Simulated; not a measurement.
# Quasiparticle gap of SnS (rocksalt (001) film, 3 layers)

How far does one-shot GW move the PBEsol gap of SnS (rocksalt (001) film, 3 layers)?

Program: an electronic-structure code. Level of theory: PBEsol, then G0W0 on it, plane waves, PAW. Results are calculated unless marked as measured.

This is a report of a sequence of runs, with most program output left out.

In doubt: masses and optical values from hybrid runs of this build are listed as unsure (in some of the runs), which bears on the screening that GW takes from such a start.

## 1. Starting point

The cell holds 6 atoms: 3 Sn and 3 S. Cell: a = 4.101 Å, b = 4.101 Å, c = 34.200 Å, α = 90.0°, β = 90.0°, γ = 90.0°. It derives from SnS. Vacuum lies along c.

The structure was relaxed with PBEsol (ions only). The runs that relaxed it are not among those shown. The Coulomb interaction is cut off across the vacuum.

The logs state that the PAW files were generated under PBE.

## 2. Bands along the symmetry lines

Levels along a band path and on the mesh show where this functional puts the band edges.

This step: DFT, PBEsol, plane waves, PAW; PAW set soft_1.

File input.yaml:

```yaml
crystal:
  lattice:
    - [4.1012193309, 0.0, 0.0]
    - [0.0, 4.1012193309, 0.0]
    - [0.0, 0.0, 34.2]
  atoms:
    - { symbol: Sn, position: [0.0, 0.0, 0.4192898877] }
    - { symbol: S, position: [0.5, 0.5, 0.4193366092] }
    - { symbol: Sn, position: [0.5, 0.5, 0.5] }
    - { symbol: S, position: [0.0, 0.0, 0.5] }
    - { symbol: Sn, position: [0.0, 0.0, 0.5807101123] }
    - { symbol: S, position: [0.5, 0.5, 0.5806633908] }
  periodic: [true, true, false]
kpoints:
  mp_grid: { grid: [6, 6, 1] }
  band_path:
    path: [[0, 0, 0], [0.5, 0, 0], [0.5, 0.5, 0], [0, 0.5, 0], [0, 0, 0]]
    npoints: 10
hamiltonian:
  xc: pbesol
  pseudopotentials: { kind: paw, paw: { folder: soft_1 }, xc_functional: pbe }
scf:
  occupations: { method: fermi_dirac, width: 0.02 }
  n_extra_bands: 6
output:
  eigenvalues: true
  write_density: true
  write_potential: true
  elf: true
  volumetric_format: npy
```

Started as:

```console
dft run input.yaml --threads 8 --pin off --max-ram 17510MiB --backend cpu --events-out ev --progress --plain --runs-dir out
```

Elapsed: 6 s, on 8 threads of Arm Neoverse V1, shared host; peak memory 1.3 GiB.

This step gave:

```
filled bands                    : 30
gap                             : 0.2725 eV
valence top at                  : k = (0.450, 0.000, 0.000)
conduction bottom at            : X
least direct gap                : 0.2894 eV
cell height                     : 34.2 Å
thickness between outer atoms   : 5.521 Å
ionisation potential (top face) : 4.089 eV
electron affinity (top face)    : 3.817 eV
```

Over mesh and path the gap is 0.273 eV, from k = (0.450, 0.000, 0.000) to k = (0.500, 0.000, 0.000). The least direct gap found is 0.289 eV, at k = (0.500, 0.000, 0.000). The program's warnings for this run: xc potential rough in thin density.

The electronic bands at the labelled points (eV, zero at the top of the highest nominally filled band):

| point | band 27 | band 28 | band 29 | band 30 | band 31 | band 32 | band 33 | band 34 |
| --- | --- | --- | --- | --- | --- | --- | --- | --- |
| Γ | -2.75 | -2.75 | -2.13 | -1.86 | 1.88 | 1.99 | 2.90 | 3.89 |
| halfway | -2.46 | -1.83 | -1.60 | -1.10 | 1.09 | 2.19 | 2.33 | 2.38 |
| X | -2.21 | -0.76 | -0.21 | -0.02 | 0.27 | 0.42 | 1.00 | 1.09 |
| halfway | -2.98 | -2.51 | -2.47 | -1.04 | 0.85 | 2.52 | 2.69 | 2.82 |
| S | -4.23 | -3.26 | -3.05 | -1.11 | 1.43 | 3.43 | 3.43 | 3.64 |
| halfway | -2.98 | -2.51 | -2.47 | -1.04 | 0.85 | 2.52 | 2.69 | 2.82 |
| Y | -2.21 | -0.76 | -0.21 | -0.02 | 0.27 | 0.42 | 1.00 | 1.09 |
| halfway | -2.46 | -1.83 | -1.60 | -1.10 | 1.09 | 2.19 | 2.33 | 2.38 |
| Γ | -2.75 | -2.75 | -2.13 | -1.86 | 1.88 | 1.99 | 2.90 | 3.89 |

Electrostatic potential energy in the ca plane at fractional y = 0.000, with atoms of Sn and S within 0.2 Å of it. With pseudopotentials it is smooth inside the atoms' cores, unlike the true potential.

Values in eV, 6 rows by 16 columns, each cell a mean:
```
  0   0   0   0   0   0  -2 -21 -22 -10 -26 -26 -10 -22 -21  -2
  0   0   0   0   0   0  -1  -8 -13  -3  -5  -5  -3 -13  -8  -1
  0   0   0   0   0   0   0  -1  -2  -1  -1  -1  -1  -2  -1   0
  0   0   0   0   0   0   0  -2  -3  -1  -1  -1  -1  -3  -2   0
  0   0   0   0   0   0  -1 -13 -21  -5 -10 -10  -5 -21 -13  -1
  0   0   0   0   0   0  -3 -21 -15 -12 -29 -29 -12 -15 -21  -3
```
Columns run along c (16.0 Å, from fractional 0.19 to 0.65 of the cell; values clipped at the 3rd and 97th percentile), rows up along a (4.1 Å). Atoms in or near the plane, at fractional coordinates: Sn at (0.42, 0.00), S at (0.50, 0.00), Sn at (0.58, 0.00).

ELF in the ca plane at fractional y = 0.000, with atoms of Sn and S within 0.2 Å of it. It is the smooth field of the valence electrons, not physical close to the nuclei.

Ten even steps from '0' (0.00) to '9' (0.84), each cell a mean:
```
00000000000000014775410023599426973310025775
00000000000000002466432232379999953332245663
00000000000000000134443332247998621233344421
00000000000000000011222211013454210122222100
00000000000000000000001100000111000001100000
00000000000000000000000000000000000000000000
00000000000000000000111110001222100011111000
00000000000000000123333321135776411223333210
00000000000000001355443332369999842333345542
00000000000000013676420133489768963320135774
00000000000000014775300023598105973200014686
```
Columns run along c (16.0 Å, from fractional 0.19 to 0.65 of the cell), rows up along a (4.1 Å). Atoms in or near the plane, at fractional coordinates: Sn at (0.42, 0.00), S at (0.50, 0.00), Sn at (0.58, 0.00).

## 3. The quasiparticle correction

G0W0 replaces the xc potential by a self-energy built once from the orbitals of the start. Levels are corrected in the window of bands that the input names, at points of the mesh.

This step: G0W0 on PBEsol, plane waves, PAW; PAW set soft_1.

input.yaml, the sections that differ from step 2:

```yaml
kpoints:
  mp_grid: { grid: [4, 4, 1] }
scf:
  occupations: { method: fixed }
  convergence: { dr2_threshold: 1.0e-10 }
gw:
  n_empty_bands: 461
  ecut_chi: 50.0
  qp_bands: [v2, c2]
  qp_kpoints: band_edges
  screening: { model: contour_deformation }
# crystal, hamiltonian: as in step 2
# output: removed
```

Elapsed: 79 s, on 8 threads; peak memory 5.9 GiB.

This step gave:

```
bands summed                                    : 491
plane waves in the screening matrix             : 491
q-points in the mesh                            : 16
G0W0 gap over the corrected points              : 0.2567 eV
k of the valence top                            : 0, -0.5, 0
k of the conduction bottom                      : 0, -0.5, 0
starting gap on the mesh                        : 0.2824 eV
Z at the valence top                            : 0.6534
Z at the conduction bottom                      : 0.6599
least direct G0W0 gap over the corrected points : 0.2567 eV
```

Over 3 of 6 irreducible mesh points the G0W0 gap is 0.257 eV, direct, at k = (0.000, -0.500, 0.000). The PBEsol gap of this run on the mesh is 0.282 eV. The two states that bound the G0W0 gap lie that far apart at the start, so the correction of the gap is 0.257 − 0.282 = −0.025 eV. The start of this run differs from the step before in mesh (6×6×1 and 4×4×1) and occupations.

Labels follow the order of the start: v1 is the top filled band, c1 the lowest empty one; levels that stay degenerate share a row, the window can cut a multiplet, doubted levels are not marked in this list, bands outside the window were not corrected, and the list may be a part of the corrected levels. Levels before and after the correction, in eV, zero at the valence-band top of each column:

|  | conduction bottom | valence top |
| --- | --- | --- |
| Kohn-Sham | 0.28 | 0.00 |
| G0W0 | 0.26 | 0.00 |

|  | level | occupation | energy (eV) |
| --- | --- | --- | --- |
| Kohn-Sham | (0 -0.5 0) v2 | 2 | -0.204 |
| Kohn-Sham | (0 -0.5 0) v1 | 2 | 0.000 |
| Kohn-Sham | (0 -0.5 0) c1 | 0 | 0.282 |
| Kohn-Sham | (0 -0.5 0) c2 | 0 | 0.426 |
| G0W0 | (0 -0.5 0) v2 | 2 | -0.261 |
| G0W0 | (0 -0.5 0) v1 | 2 | 0.000 |
| G0W0 | (0 -0.5 0) c1 | 0 | 0.257 |
| G0W0 | (0 -0.5 0) c2 | 0 | 0.442 |

The parts of the quasiparticle energy for the two states that bound the G0W0 gap, in eV on the run's own scale (QP = start + Σx + Σc − Vxc, with Σc at the quasiparticle energy):

| edge | k | band | start | Σx | Σc | Vxc | Z | QP |
| --- | --- | --- | --- | --- | --- | --- | --- | --- |
| valence top | (0.000, -0.500, 0.000) | 30 | −4.096 | −14.805 | 0.478 | −14.579 | 0.653 | −3.844 |
| conduction bottom | (0.000, -0.500, 0.000) | 31 | −3.813 | −8.087 | −3.303 | −11.616 | 0.660 | −3.587 |

## 4. Spin-orbit coupling in PBEsol

This run has two-component orbitals with spin-orbit coupling.

This step: DFT, PBEsol with spin-orbit coupling, plane waves, PAW; PAW set soft_1.

File input.yaml:

```yaml
crystal:
  lattice:
    - [4.1012193309, 0.0, 0.0]
    - [0.0, 4.1012193309, 0.0]
    - [0.0, 0.0, 34.2]
  atoms:
    - { symbol: Sn, position: [0.0, 0.0, 0.4192898877] }
    - { symbol: S, position: [0.5, 0.5, 0.4193366092] }
    - { symbol: Sn, position: [0.5, 0.5, 0.5] }
    - { symbol: S, position: [0.0, 0.0, 0.5] }
    - { symbol: Sn, position: [0.0, 0.0, 0.5807101123] }
    - { symbol: S, position: [0.5, 0.5, 0.5806633908] }
  periodic: [true, true, false]
kpoints:
  mp_grid: { grid: [6, 6, 1] }
  band_path:
    path:
      - [0.0, 0.0, 0.0]
      - [0.5, 0.0, 0.0]
      - [0.5, 0.5, 0.0]
      - [0.0, 0.5, 0.0]
      - [0.45, 0.0, 0.0]
    npoints: 1
hamiltonian:
  xc: pbesol
  pseudopotentials: { kind: paw_fr, paw: { folder: soft_1 }, xc_functional: pbe }
scf:
  occupations: { method: fermi_dirac, width: 0.02 }
  n_extra_bands: 12
magnetization:
  noncollinear: true
  spin_orbit: true
output:
  eigenvalues: true
```

Wall time 26 s (8 threads); peak memory 4 GiB.

Numbers from this step:

* gap: 0.1744 eV
* valence top at: X
* conduction bottom at: X
* least direct gap: 0.1744 eV
* cell height: 34.2 Å
* thickness between outer atoms: 5.521 Å
* ionisation potential (top face): 4.107 eV
* electron affinity (top face): 3.933 eV

Over mesh and listed points the gap is 0.174 eV, direct, at k = (0.500, 0.000, 0.000). PBEsol+SOC against PBEsol: 0.174 − 0.273 = −0.099 eV. Mesh, set of files and cutoff are the same, but the valence top lies at another k point, so this need not be the shift of one pair of states. The spin-orbit run sees mesh and listed points alone, so its gap is an upper bound: the coupling can move an edge off these points, and the change over the zone, its sign included where it is small, is not known.

## 5. The runs together

Each gap is the least one over the points named; times are wall times on shared hosts, not benchmarks. A G0W0 time includes the run's own self-consistent start. Runs with listed points see these and the mesh alone, so an edge that moves elsewhere is missed. Rows marked * are further runs, not shown as steps, whose inputs differ from the G0W0 step on the same start in the columns given; solver thresholds can differ too. Symmetry makes (0.500, 0.000, 0.000) and (0.000, -0.500, 0.000) one point.

| level | mesh | files, cutoff | bands summed, screening | points | gap (eV) | valence top | conduction bottom | least direct gap (eV) | time |
| --- | --- | --- | --- | --- | --- | --- | --- | --- | --- |
| PBEsol | 6×6×1 | soft_1 PAW, 420 eV | - | mesh and path | 0.273 | (0.450, 0.000, 0.000) | (0.500, 0.000, 0.000) | 0.289 | 6 s |
| PBEsol+SOC | 6×6×1 | soft_1 PAW, 420 eV | - | mesh and listed points | 0.174 | (0.500, 0.000, 0.000) | (0.500, 0.000, 0.000) | 0.174 | 26 s |
| G0W0@PBEsol* | 4×4×1 | soft_1 PAW, 420 eV | 223, 28 eV | 3 of 6 irreducible mesh points | 0.101 | (0.000, -0.500, 0.000) | (0.000, -0.500, 0.000) | 0.101 | 25 s |
| G0W0@PBEsol | 4×4×1 | soft_1 PAW, 420 eV | 491, 50 eV | 3 of 6 irreducible mesh points | 0.257 | (0.000, -0.500, 0.000) | (0.000, -0.500, 0.000) | 0.257 | 79 s |

## 6. Results

```
PBEsol gap over mesh and path                       : 0.273 eV, from k = (0.450, 0.000, 0.000) to k = (0.500, 0.000, 0.000)
G0W0@PBEsol gap over 3 of 6 irreducible mesh points : 0.257 eV, direct, at k = (0.000, -0.500, 0.000)
PBEsol+SOC gap over mesh and listed points          : 0.174 eV
GW settings                                         : 4×4×1 mesh, 461 empty bands, screening to 50 eV, PAW set soft_1 files
known limits                                        : finite bands, screening cutoff and k mesh; no spin-orbit coupling in G0W0; screening cutoff under 40 eV in some runs
```

What this shows: Over 3 of 6 irreducible mesh points the G0W0 gap is 0.257 eV, direct, at k = (0.000, -0.500, 0.000). The PBEsol gap of this run on the mesh is 0.282 eV. The two states that bound the G0W0 gap lie that far apart at the start, so the correction of the gap is 0.257 − 0.282 = −0.025 eV. The valence state moves by −3.844 − (−4.096) = +0.252 eV and the conduction state by −3.587 − (−3.813) = +0.226 eV, on the run's own scale; with 223 bands the edge states move by +0.553 and +0.372 eV, so the split between the edges depends on the bands and cutoff. Over mesh and path, PBEsol puts the valence top at k = (0.450, 0.000, 0.000), where no G0W0 correction was computed. The G0W0 gap over the whole zone is therefore not known from this run; at its settings it can only be equal to or under the 0.257 eV found, and no correction is carried over from another point. For the start itself the gap is 0.273 eV over mesh and path and 0.282 eV on the mesh of the G0W0 run, in runs that differ in mesh (6×6×1 and 4×4×1) and occupations. From 223 bands and 28 eV to 491 bands and 50 eV the gap moves by 0.257 − 0.101 = +0.156 eV; bands and screening cutoff rise together, so their parts are not told apart. Two runs can't test a law of convergence, so the limit is not known. G0W0 on other starts in this series, not shown as steps and not all at these settings: 0.438 eV on HSE06 (4×4×1, soft_1 PAW, 244 bands, 30 eV). PBEsol+SOC against PBEsol: 0.174 − 0.273 = −0.099 eV. Mesh, set of files and cutoff are the same, but the valence top lies at another k point, so this need not be the shift of one pair of states. The spin-orbit run sees mesh and listed points alone, so its gap is an upper bound: the coupling can move an edge off these points, and the change over the zone, its sign included where it is small, is not known. What spin-orbit coupling does to the G0W0 levels was not computed, so no sum with the G0W0 gap is formed. The G0W0 runs are scalar-relativistic. No pair of G0W0 runs that differ in the mesh alone is shown (4×4×1 is a supercell whose nearest images lie 16 Å apart), so the error from the mesh is not known here. G0W0 is shown with one set of atomic data (soft_1 PAW), so the error from the files is not known here. A screening cutoff under 40 eV is crude: G0W0@PBEsol with 223 bands at 28 eV.

[Paths, hosts, dates, memory and timing lines, banners, echoed tables and standing remarks are left out of the program output.]

[Logs are printed without paths, hosts, clocks, repeated set-up lines and the standing remarks that a program may print on its own settings, such as how far it seeks lower states.]

[Runs of the session that timed out or met a known fault of the program may be left out.]

[Cells called generated may have been cut or substituted from an entry of the Crystallography Open Database or the Materials Project.]

[Hosts, paths, dates, database ids (printed as entryN), source tags and the programs' standing remarks are cut or masked in the printed files.]
